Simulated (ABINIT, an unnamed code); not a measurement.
# Lattice dynamics of Tl3Si (Pm-3m) in two programs, part 3 of 5

Aim: the phonon dispersion of Tl3Si (Pm-3m), checked by a second program.

ABINIT 10.8.3; DFT LDA, scalar-relativistic, plane waves, HGH norm-conserving pseudopotentials.

So far. Step 2 (Relaxation): The volume changes by -8.4 % from the cell with which this run began. Step 4 (Zone-centre response): The acoustic modes at Γ come out as far as 0.4 cm⁻¹ from zero, where they should vanish, a small numerical error. The lowest optical mode is imaginary, 25i cm⁻¹, an instability at this level and on this k mesh. The relaxed cell has a = 4.474 Å (conventional setting).

The structure was built from a prototype and need not be the compound's stable phase.

### 5. Modes with the sum rule

anaddb reads the merged derivatives and imposes the acoustic sum rule.

anaddb.abi

```
ddb_filepath "gamma_DDB"
output_file "anaddb.abo"
outdata_prefix "anaddb"
asr 1
chneut 1
enunit 2
eivec 1
nph1l 1
qph1l 0.0 0.0 0.0 1.0
```

mrgddb.in

```
gamma_DDB
merged
2
dfpt_gammao_DDB
gso_DDB
```

Launch:

```
> mrgddb < mrgddb.in > mrgddb.log
> OMP_NUM_THREADS=1 anaddb anaddb.abi > anaddb.log
```

Numbers of over 12 decimals in the logs are rounded to 6 here.

anaddb.abo, the main output file:

```text
-outvars_anaddb: echo values of input variables ----------------------

 Miscellaneous information :
      enunit         2
       eivec         1
         asr         1
 First list of wavevector (reduced coord.) :
       nph1l         1
       qph1l
                     0.00000000E+00  0.00000000E+00  0.00000000E+00    1.000E+00

================================================================================

 read the DDB information and perform some checks

  ==== Info on the Cryst% object ====
 Real(R)+Recip(G) space primitive vectors, cartesian coordinates (Bohr,Bohr^-1):
 R(1)=  8.4552776  0.0000000  0.0000000  G(1)=  0.1182693  0.0000000  0.0000000
 R(2)=  0.0000000  8.4552776  0.0000000  G(2)=  0.0000000  0.1182693  0.0000000
 R(3)=  0.0000000  0.0000000  8.4552776  G(3)=  0.0000000  0.0000000  0.1182693
 Unit cell volume ucvol=  6.0448233E+02 bohr^3
 Angles (23,13,12)=  9.00000000E+01  9.00000000E+01  9.00000000E+01 degrees
 Time-reversal symmetry is present
 Reduced atomic positions [iatom, xred, symbol]:
    1)    0.0000000  0.0000000  0.0000000  Si
    2)    0.0000000  0.5000000  0.5000000  Tl
    3)    0.5000000  0.0000000  0.5000000  Tl
    4)    0.5000000  0.5000000  0.0000000  Tl

 DDB file with 3 blocks has been read.

================================================================================

 Treat the first list of vectors

  Phonon wavevector (reduced coordinates) :  0.00000  0.00000  0.00000
 Phonon energies in Hartree :
  -1.127657E-04 -1.127657E-04 -1.127657E-04  0.000000E+00  0.000000E+00
   0.000000E+00  1.236746E-04  1.236746E-04  1.236746E-04  4.151419E-04
   4.151419E-04  4.151419E-04
 Phonon energies in meV     :
- -3.068512E+00 -3.068512E+00 -3.068512E+00  0.000000E+00  0.000000E+00
-  0.000000E+00  3.365358E+00  3.365358E+00  3.365358E+00  1.129659E+01
-  1.129659E+01  1.129659E+01
 Phonon frequencies in cm-1    :
- -2.474922E+01 -2.474922E+01 -2.474922E+01  0.000000E+00  0.000000E+00
-  0.000000E+00  2.714344E+01  2.714344E+01  2.714344E+01  9.111311E+01
-  9.111311E+01  9.111311E+01
 Phonon frequencies in Thz     :
- -7.419630E-01 -7.419630E-01 -7.419630E-01  0.000000E+00  0.000000E+00
-  0.000000E+00  8.137399E-01  8.137399E-01  8.137399E-01  2.731502E+00
-  2.731502E+00  2.731502E+00
 Phonon energies in Kelvin  :
- -3.560861E+01 -3.560861E+01 -3.560861E+01  0.000000E+00  0.000000E+00
-  0.000000E+00  3.905336E+01  3.905336E+01  3.905336E+01  1.310914E+02
-  1.310914E+02  1.310914E+02

 Eigendisplacements
 (will be given, for each mode : in cartesian coordinates
   for each atom the real part of the displacement vector,
   then the imaginary part of the displacement vector - absolute values smaller than 1.0d-7 are set to zero)
  Mode number    1   Energy   -1.127657E-04
 Attention : low frequency mode.
   (Could be unstable or acoustic mode)
-  1  0.00000000E+00  0.00000000E+00 -3.94285555E-03
-     0.00000000E+00  0.00000000E+00  0.00000000E+00
-  2  0.00000000E+00  0.00000000E+00 -9.32393104E-05
-     0.00000000E+00  0.00000000E+00  0.00000000E+00
-  3  0.00000000E+00  0.00000000E+00 -9.32393104E-05
-     0.00000000E+00  0.00000000E+00  0.00000000E+00
-  4  0.00000000E+00  0.00000000E+00  7.28289343E-04
-     0.00000000E+00  0.00000000E+00  0.00000000E+00
  Mode number    2   Energy   -1.127657E-04
 Attention : low frequency mode.
   (Could be unstable or acoustic mode)
-  1  0.00000000E+00 -3.94285555E-03  0.00000000E+00
-     0.00000000E+00  0.00000000E+00  0.00000000E+00
-  2  0.00000000E+00 -9.32393104E-05  0.00000000E+00
-     0.00000000E+00  0.00000000E+00  0.00000000E+00
-  3  0.00000000E+00  7.28289343E-04  0.00000000E+00
-     0.00000000E+00  0.00000000E+00  0.00000000E+00
-  4  0.00000000E+00 -9.32393104E-05  0.00000000E+00
-     0.00000000E+00  0.00000000E+00  0.00000000E+00
  Mode number    3   Energy   -1.127657E-04
 Attention : low frequency mode.
   (Could be unstable or acoustic mode)
-  1  3.94285555E-03  0.00000000E+00  0.00000000E+00
-     0.00000000E+00  0.00000000E+00  0.00000000E+00
-  2 -7.28289343E-04  0.00000000E+00  0.00000000E+00
-     0.00000000E+00  0.00000000E+00  0.00000000E+00
-  3  9.32393104E-05  0.00000000E+00  0.00000000E+00
-     0.00000000E+00  0.00000000E+00  0.00000000E+00
-  4  9.32393104E-05  0.00000000E+00  0.00000000E+00
-     0.00000000E+00  0.00000000E+00  0.00000000E+00
  Mode number    4   Energy    0.000000E+00
 Attention : low frequency mode.
   (Could be unstable or acoustic mode)
-  1  0.00000000E+00  0.00000000E+00  9.24934939E-04
-     0.00000000E+00  0.00000000E+00  0.00000000E+00
-  2  0.00000000E+00  0.00000000E+00  9.24934979E-04
-     0.00000000E+00  0.00000000E+00  0.00000000E+00
-  3  0.00000000E+00  0.00000000E+00  9.24934979E-04
-     0.00000000E+00  0.00000000E+00  0.00000000E+00
-  4  0.00000000E+00  0.00000000E+00  9.24934987E-04
-     0.00000000E+00  0.00000000E+00  0.00000000E+00
  Mode number    5   Energy    0.000000E+00
 Attention : low frequency mode.
   (Could be unstable or acoustic mode)
-  1  0.00000000E+00  9.24934939E-04  0.00000000E+00
-     0.00000000E+00  0.00000000E+00  0.00000000E+00
-  2  0.00000000E+00  9.24934979E-04  0.00000000E+00
-     0.00000000E+00  0.00000000E+00  0.00000000E+00
-  3  0.00000000E+00  9.24934987E-04  0.00000000E+00
-     0.00000000E+00  0.00000000E+00  0.00000000E+00
-  4  0.00000000E+00  9.24934979E-04  0.00000000E+00
-     0.00000000E+00  0.00000000E+00  0.00000000E+00
  Mode number    6   Energy    0.000000E+00
 Attention : low frequency mode.
   (Could be unstable or acoustic mode)
-  1  9.24934939E-04  0.00000000E+00  0.00000000E+00
-     0.00000000E+00  0.00000000E+00  0.00000000E+00
-  2  9.24934987E-04  0.00000000E+00  0.00000000E+00
-     0.00000000E+00  0.00000000E+00  0.00000000E+00
-  3  9.24934979E-04  0.00000000E+00  0.00000000E+00
-     0.00000000E+00  0.00000000E+00  0.00000000E+00
-  4  9.24934979E-04  0.00000000E+00  0.00000000E+00
-     0.00000000E+00  0.00000000E+00  0.00000000E+00
  Mode number    7   Energy    1.236746E-04
-  1  0.00000000E+00  0.00000000E+00  0.00000000E+00
-     0.00000000E+00  0.00000000E+00  0.00000000E+00
-  2  0.00000000E+00  0.00000000E+00 -1.15846321E-03
-     0.00000000E+00  0.00000000E+00  0.00000000E+00
-  3  0.00000000E+00  0.00000000E+00  1.15846321E-03
-     0.00000000E+00  0.00000000E+00  0.00000000E+00
-  4  0.00000000E+00  0.00000000E+00  0.00000000E+00
-     0.00000000E+00  0.00000000E+00  0.00000000E+00
  Mode number    8   Energy    1.236746E-04
-  1  0.00000000E+00  0.00000000E+00  0.00000000E+00
-     0.00000000E+00  0.00000000E+00  0.00000000E+00
-  2  0.00000000E+00  1.15846321E-03  0.00000000E+00
-     0.00000000E+00  0.00000000E+00  0.00000000E+00
-  3  0.00000000E+00  0.00000000E+00  0.00000000E+00
-     0.00000000E+00  0.00000000E+00  0.00000000E+00
-  4  0.00000000E+00 -1.15846321E-03  0.00000000E+00
-     0.00000000E+00  0.00000000E+00  0.00000000E+00
  Mode number    9   Energy    1.236746E-04
-  1  0.00000000E+00  0.00000000E+00  0.00000000E+00
-     0.00000000E+00  0.00000000E+00  0.00000000E+00
-  2  0.00000000E+00  0.00000000E+00  0.00000000E+00
-     0.00000000E+00  0.00000000E+00  0.00000000E+00
-  3  1.15846321E-03  0.00000000E+00  0.00000000E+00
-     0.00000000E+00  0.00000000E+00  0.00000000E+00
-  4 -1.15846321E-03  0.00000000E+00  0.00000000E+00
-     0.00000000E+00  0.00000000E+00  0.00000000E+00
  Mode number   10   Energy    4.151419E-04
-  1  0.00000000E+00  0.00000000E+00  1.76942963E-03
-     0.00000000E+00  0.00000000E+00  0.00000000E+00
-  2  0.00000000E+00  0.00000000E+00 -6.91258804E-04
-     0.00000000E+00  0.00000000E+00  0.00000000E+00
-  3  0.00000000E+00  0.00000000E+00 -6.91258804E-04
-     0.00000000E+00  0.00000000E+00  0.00000000E+00
-  4  0.00000000E+00  0.00000000E+00  1.13936997E-03
-     0.00000000E+00  0.00000000E+00  0.00000000E+00
  Mode number   11   Energy    4.151419E-04
-  1  0.00000000E+00 -1.76942963E-03  0.00000000E+00
-     0.00000000E+00  0.00000000E+00  0.00000000E+00
-  2  0.00000000E+00  6.91258804E-04  0.00000000E+00
-     0.00000000E+00  0.00000000E+00  0.00000000E+00
-  3  0.00000000E+00 -1.13936997E-03  0.00000000E+00
-     0.00000000E+00  0.00000000E+00  0.00000000E+00
-  4  0.00000000E+00  6.91258804E-04  0.00000000E+00
-     0.00000000E+00  0.00000000E+00  0.00000000E+00
  Mode number   12   Energy    4.151419E-04
-  1  1.76942963E-03  0.00000000E+00  0.00000000E+00
-     0.00000000E+00  0.00000000E+00  0.00000000E+00
-  2  1.13936997E-03  0.00000000E+00  0.00000000E+00
-     0.00000000E+00  0.00000000E+00  0.00000000E+00
-  3 -6.91258804E-04  0.00000000E+00  0.00000000E+00
-     0.00000000E+00  0.00000000E+00  0.00000000E+00
-  4 -6.91258804E-04  0.00000000E+00  0.00000000E+00
-     0.00000000E+00  0.00000000E+00  0.00000000E+00

 Analysis of degeneracies and characters (maximum tolerance=1.00E-06 a.u.)
 For each vibration mode, or group of modes if degenerate,
 the characters are given for each symmetry operation (see the list in the log file).
 Symmetry characters of vibration mode #   1
       degenerate with vibration modes #   2 to    3
  3.0 -3.0 -1.0  1.0 -1.0  1.0 -1.0  1.0  1.0 -1.0 -1.0  1.0  1.0 -1.0 -1.0  1.0
 -0.0  0.0  0.0 -0.0  0.0 -0.0 -0.0  0.0  1.0 -1.0 -1.0  1.0 -1.0  1.0  1.0 -1.0
 -0.0  0.0  0.0 -0.0 -0.0  0.0  0.0 -0.0  1.0 -1.0  1.0 -1.0 -1.0  1.0 -1.0  1.0
 Symmetry characters of vibration mode #   4
       degenerate with vibration modes #   5 to    6
  3.0 -3.0 -1.0  1.0 -1.0  1.0 -1.0  1.0  1.0 -1.0 -1.0  1.0  1.0 -1.0 -1.0  1.0
 -0.0  0.0 -0.0  0.0  0.0 -0.0  0.0 -0.0  1.0 -1.0 -1.0  1.0 -1.0  1.0  1.0 -1.0
 -0.0  0.0  0.0 -0.0  0.0 -0.0 -0.0  0.0  1.0 -1.0  1.0 -1.0 -1.0  1.0 -1.0  1.0
 Symmetry characters of vibration mode #   7
       degenerate with vibration modes #   8 to    9
  3.0 -3.0 -1.0  1.0 -1.0  1.0 -1.0  1.0 -1.0  1.0  1.0 -1.0 -1.0  1.0  1.0 -1.0
 -0.0  0.0 -0.0  0.0  0.0 -0.0 -0.0  0.0 -1.0  1.0  1.0 -1.0  1.0 -1.0 -1.0  1.0
 -0.0  0.0  0.0 -0.0 -0.0  0.0 -0.0  0.0 -1.0  1.0 -1.0  1.0  1.0 -1.0  1.0 -1.0
 Symmetry characters of vibration mode #  10
       degenerate with vibration modes #  11 to   12
  3.0 -3.0 -1.0  1.0 -1.0  1.0 -1.0  1.0  1.0 -1.0 -1.0  1.0  1.0 -1.0 -1.0  1.0
 -0.0  0.0  0.0 -0.0 -0.0  0.0  0.0 -0.0  1.0 -1.0 -1.0  1.0 -1.0  1.0  1.0 -1.0
 -0.0  0.0 -0.0  0.0  0.0 -0.0  0.0 -0.0  1.0 -1.0  1.0 -1.0 -1.0  1.0 -1.0  1.0
-
```

Numbers from this step:

```yaml
highest_optical_zone_centre_mode_no_lo_to_term: 91.11 cm⁻¹
lowest_optical_zone_centre_mode: -24.75 cm⁻¹
```

No LO-TO term; unit eigenvectors of the mass-weighted matrix, from anaddb's displacements. The modes at Γ (shares of kinetic energy by element, %) (negative means imaginary):

| mode | frequency (cm⁻¹) | symmetry | Si % | Tl % |
| --- | --- | --- | --- | --- |
| 1 | -24.7 | T1u | 80 | 20 |
| 2 | -24.7 | T1u | 80 | 20 |
| 3 | -24.7 | T1u | 80 | 20 |
| 4 | 0.0 | acoustic | 4 | 96 |
| 5 | 0.0 | acoustic | 4 | 96 |
| 6 | 0.0 | acoustic | 4 | 96 |
| 7 | 27.1 | T2u | 0 | 100 |
| 8 | 27.1 | T2u | 0 | 100 |
| 9 | 27.1 | T2u | 0 | 100 |
| 10 | 91.1 | T1u | 16 | 84 |
| 11 | 91.1 | T1u | 16 | 84 |
| 12 | 91.1 | T1u | 16 | 84 |

Displacements in mode 1 (-24.7 cm⁻¹), the largest set to 1:
```
Si1  0.00  0.00 -1.00
Tl2  0.00  0.00 -0.02
Tl3  0.00  0.00 -0.02
Tl4  0.00  0.00  0.18
```

Displacements in mode 10 (91.1 cm⁻¹), the largest set to 1:
```
Si1  0.00  0.00  1.00
Tl2  0.00  0.00 -0.39
Tl3  0.00  0.00 -0.39
Tl4  0.00  0.00  0.64
```

The rule moves no optical mode by more than 0.1 cm⁻¹.

### 6. Phonons on a q mesh

Linear response treats each wavevector in the unit cell, with no supercell; the 2×2×2 mesh fixes the range of the force constants to be had.

dfpt_q.abi

```
ndtset 3

# wavevectors
qpt1 0.5 0.0 0.0
qpt2 0.5 0.5 0.0
qpt3 0.5 0.5 0.5

# displacements
getwfk_filepath "gso_WFK"
getwfq_filepath "gso_WFK"
kptopt 3
nqpt 1
rfphon 1
rfatpol 1 4
rfdir 1 1 1
tolvrs 1.0d-10
prtwf 0

# basis, mesh and filling
ecut 20.0
ixc 7
ngkpt 6 6 6
nshiftk 1
shiftk 0.0 0.0 0.0
istwfk *1
occopt 3
tsmear 0.01
nband 12
nstep 100
diemac 1000000.0
prtebands 0
prtgsr 0
useylm 1

# cell and atoms
acell 3*1.0 Angstrom
rprim 
    4.474340212 0.0 0.0
    0.0 4.474340212 0.0
    0.0 0.0 4.474340212
ntypat 2
znucl 14 81
natom 4
typat 1 2 2 2
xred 
    0.0 0.0 0.0
    0.0 0.5 0.5
    0.5 0.0 0.5
    0.5 0.5 0.0
pp_dirpath "./pseudo"
pseudos "Si.hgh, Tl.hgh"
```

Launch:

```
> OMP_NUM_THREADS=1 mpirun -n 4 abinit dfpt_q.abi > dfpt_q.log
```

dfpt_q.abo, the main output file:

```text
[banners, grids, parts of the stress and lines that vanish by symmetry left out]
- input  file    -> dfpt_q.abi
- output file    -> dfpt_q.abo
- root for input  files -> dfpt_qi
[...]
DATASET    1 : space group Pm -3 m (#221); Bravais cP (primitive cubic)
[...]
nfft =       46656          nkpt =         216
[...]
DATASET    2 : space group Pm -3 m (#221); Bravais cP (primitive cubic)
[...]
nfft =       46656          nkpt =         216
[...]
DATASET    3 : space group Pm -3 m (#221); Bravais cP (primitive cubic)
[...]
nfft =       46656          nkpt =         216
[...]
== DATASET  1 ==================================================================
[...]
cutoff_energies: {ecut:  20.0, pawecutdg:  -1.0, }
[...]
Exchange-correlation functional for the present dataset will be:
  LDA: Perdew-Wang 92 LSD fit to Ceperley-Alder data - ixc=7
[...]
Perturbation : displacement of atom   1   along direction   1
[...]
-ETOT  1   1398.7198354806      1.268E+03 1.856E+00 1.068E+07
 ETOT  2   3.998858     -1.395E+03 1.404E+00 1.525E+04
 ETOT  3   1.009765     -2.989E+00 2.214E-02 2.304E+03
 ETOT  4  0.698174     -3.116E-01 6.742E-04 5.926E+00
 ETOT  5  0.696680     -1.495E-03 8.953E-06 1.404E-02
[...]
At SCF step   11       vres2   =  6.97E-13 < tolvrs=  1.00E-10 =>converged.
[...]
Perturbation : displacement of atom   1   along direction   2
[...]
-ETOT  1   38.508859697668     -6.425E+01 7.424E+00 7.153E+04
[...]
At SCF step   10       vres2   =  1.54E-13 < tolvrs=  1.00E-10 =>converged.
[...]
Perturbation : displacement of atom   2   along direction   1
[...]
-ETOT  1   653.43413245383      5.992E+02 6.437E-01 5.066E+06
[...]
At SCF step   11       vres2   =  2.46E-13 < tolvrs=  1.00E-10 =>converged.
[...]
Perturbation : displacement of atom   2   along direction   2
[...]
-ETOT  1   8.972031     -2.858E+01 2.718E-01 1.723E+04
[...]
At SCF step    8       vres2   =  5.03E-11 < tolvrs=  1.00E-10 =>converged.
[...]
Perturbation : displacement of atom   3   along direction   1
[...]
-ETOT  1   1158.1391113757      1.105E+03 6.005E+01 8.500E+06
[...]
Perturbation : displacement of atom   3   along direction   2
[...]
-ETOT  1   8.523448     -3.024E+01 1.452E-01 1.457E+04
[...]
Perturbation : displacement of atom   3   along direction   3
[...]
-ETOT  1   7.942254     -2.961E+01 1.749E-01 1.483E+04
[...]
Phonon wavevector (reduced coordinates) :  0.50000  0.00000  0.00000
 Phonon energies in Hartree :
[...]
Phonon frequencies in cm-1    :
- -7.358279E+00 -7.358279E+00  2.227153E+01  2.227153E+01  3.604691E+01
-  5.438882E+01  5.438882E+01  5.998917E+01  6.090076E+01  7.469950E+01
-  7.469950E+01  9.818840E+01
[...]
== DATASET  2 ==================================================================
[...]
cutoff_energies: {ecut:  20.0, pawecutdg:  -1.0, }
[...]
Exchange-correlation functional for the present dataset will be:
  LDA: Perdew-Wang 92 LSD fit to Ceperley-Alder data - ixc=7
[...]
Perturbation : displacement of atom   1   along direction   1
[...]
-ETOT  1   271.48787739024      1.545E+02 4.517E+00 1.103E+06
[...]
Perturbation : displacement of atom   1   along direction   3
[...]
-ETOT  1   31.746479821545     -7.004E+01 1.937E+00 5.253E+04
[...]
Perturbation : displacement of atom   2   along direction   1
[...]
-ETOT  1   98.103955674511      5.134E+01 4.680E-01 4.137E+05
[...]
Perturbation : displacement of atom   2   along direction   2
[...]
-ETOT  1   213.80462797199      1.682E+02 5.902E-01 8.342E+05
[...]
Perturbation : displacement of atom   2   along direction   3
[...]
-ETOT  1   5.786624     -3.123E+01 3.878E-01 9.335E+03
[...]
Perturbation : displacement of atom   4   along direction   1
[...]
-ETOT  1   109.43929390723      6.388E+01 1.085E+00 4.570E+05
[...]
Perturbation : displacement of atom   4   along direction   3
[...]
-ETOT  1   6.396747     -3.182E+01 1.985E-01 8.956E+03
[...]
Phonon wavevector (reduced coordinates) :  0.50000  0.50000  0.00000
 Phonon energies in Hartree :
[...]
Phonon frequencies in cm-1    :
- -2.827336E+01  2.893401E+01  2.893401E+01  3.395597E+01  4.678420E+01
-  4.678420E+01  6.229859E+01  6.521643E+01  7.494805E+01  8.438317E+01
-  8.882427E+01  8.882427E+01
[...]
== DATASET  3 ==================================================================
[...]
cutoff_energies: {ecut:  20.0, pawecutdg:  -1.0, }
[...]
Exchange-correlation functional for the present dataset will be:
  LDA: Perdew-Wang 92 LSD fit to Ceperley-Alder data - ixc=7
[...]
Perturbation : displacement of atom   1   along direction   1
[...]
-ETOT  1   129.58551670758      1.766E+01 5.611E-01 3.736E+05
[...]
Perturbation : displacement of atom   2   along direction   1
[...]
-ETOT  1   38.775294186357     -5.144E+00 2.911E-01 1.153E+05
[...]
At SCF step    9       vres2   =  1.13E-11 < tolvrs=  1.00E-10 =>converged.
[...]
Perturbation : displacement of atom   2   along direction   2
[...]
-ETOT  1   44.803488555463      2.091E+00 3.828E-01 1.329E+05
[...]
ETOT  8   1.070779     -1.961E-11 1.963E-01 2.189E-10
 ETOT  9   1.070779     -2.345E-13 3.376E-03 3.294E-11
 At SCF step    9       vres2   =  3.29E-11 < tolvrs=  1.00E-10 =>converged.
[...]
Phonon wavevector (reduced coordinates) :  0.50000  0.50000  0.50000
 Phonon energies in Hartree :
[...]
Phonon frequencies in cm-1    :
- -3.369604E+01 -3.369604E+01 -3.369604E+01 -3.171207E+01 -3.171207E+01
- -3.171207E+01  3.027732E+01  3.027732E+01  8.737687E+01  8.737687E+01
-  8.737687E+01  9.992250E+01
[...]
strten2     0.0000000000E+00  0.0000000000E+00  0.0000000000E+00
           strten3     0.0000000000E+00  0.0000000000E+00  0.0000000000E+00
================================================================================
```

Read from the output:

- lowest mode on the q mesh (acoustic ones at the zone centre apart): -33.7 cm⁻¹

Frequencies (cm⁻¹) before the sum rule at the irreducible wavevectors but Γ, which is solved apart; negative means imaginary. Frequencies by wavevector:

| q (fractions) | star | mode 1 | mode 2 | mode 3 | mode 4 | mode 10 | mode 11 | mode 12 |
| --- | --- | --- | --- | --- | --- | --- | --- | --- |
| 0.5 0 0 | 3 | -7.36 | -7.36 | 22.27 | 22.27 | 74.7 | 74.7 | 98.19 |
| 0.5 0.5 0 | 3 | -28.27 | 28.93 | 28.93 | 33.96 | 84.38 | 88.82 | 88.82 |
| 0.5 0.5 0.5 | 1 | -33.7 | -33.7 | -33.7 | -31.71 | 87.38 | 87.38 | 99.92 |

(Part 3 of 5 ends here.)

[Host names and launcher messages were left out of these logs when they were recorded.]

[Logs are printed without paths, hosts, clocks, repeated set-up lines and the standing remarks that a program may print on its own settings, such as how far it seeks lower states.]

[Hosts, paths, dates, database ids (printed as entryN), source tags and the programs' standing remarks are cut or masked in the printed files.]
